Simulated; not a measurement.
Computed results, one entry a study.

## 6-layer 1T-PtSe2 (AA) in a perpendicular field

The cell holds 18 atoms: 12 Se and 6 Pt. Cell: a = 3.760 Å, b = 3.760 Å, c = 44.867 Å, α = 90.0°, β = 90.0°, γ = 120.0°. Regions: layer 1: 1T-PtSe2, 3 atoms (2 Se and 1 Pt); layer 2: 1T-PtSe2, 3 atoms (2 Se and 1 Pt); layer 3: 1T-PtSe2, 3 atoms (2 Se and 1 Pt); layer 4: 1T-PtSe2, 3 atoms (2 Se and 1 Pt); layer 5: 1T-PtSe2, 3 atoms (2 Se and 1 Pt); layer 6: 1T-PtSe2, 3 atoms (2 Se and 1 Pt). Vacuum lies along c.

```yaml
method: plane-wave DFT, PBE-D3(BJ), built-in PAW (and 1 further level or step)
program: unnamed code
settings_of_one_run: cutoff 420 eV, 12×12×1 k-mesh, Fermi-Dirac occupations, smearing width 0.02585 eV, 6 layers, stack 6-layer 1T-PtSe2 (AA), PAW set soft 2
cost: 6 runs, 75 min in all on 4 threads of Arm Neoverse N1, shared host (the runs of this entry)
notes: The program’s warnings: xc potential rough in thin density. The main runs have no spin polarisation; a magnetic state could lie lower and would change these results. Spin-orbit coupling is left out, which matters for the bands of elements this heavy.
gap_without_field: none
work_function_upper_face: 4.73 eV
equivalent_conductor_thickness_atoms_held: 28.9 Å
```

The induced dipole equals that of a perfect conductor 28.88 Å thick, while the outer atoms lie 26.87 Å apart. There is no gap over 0.03 eV, with or without the field.

[Logs are printed without paths, hosts, clocks, repeated set-up lines and the standing remarks that a program may print on its own settings, such as how far it seeks lower states.]

[Hosts, paths, dates, database ids (printed as entryN), source tags and the programs' standing remarks are cut or masked in the printed files.]

[Maps of the electrostatic potential energy from the program leave out the sawtooth potential of an applied field or a dipole correction, so their vacuum need not be flat; planar profiles and work functions include it.]
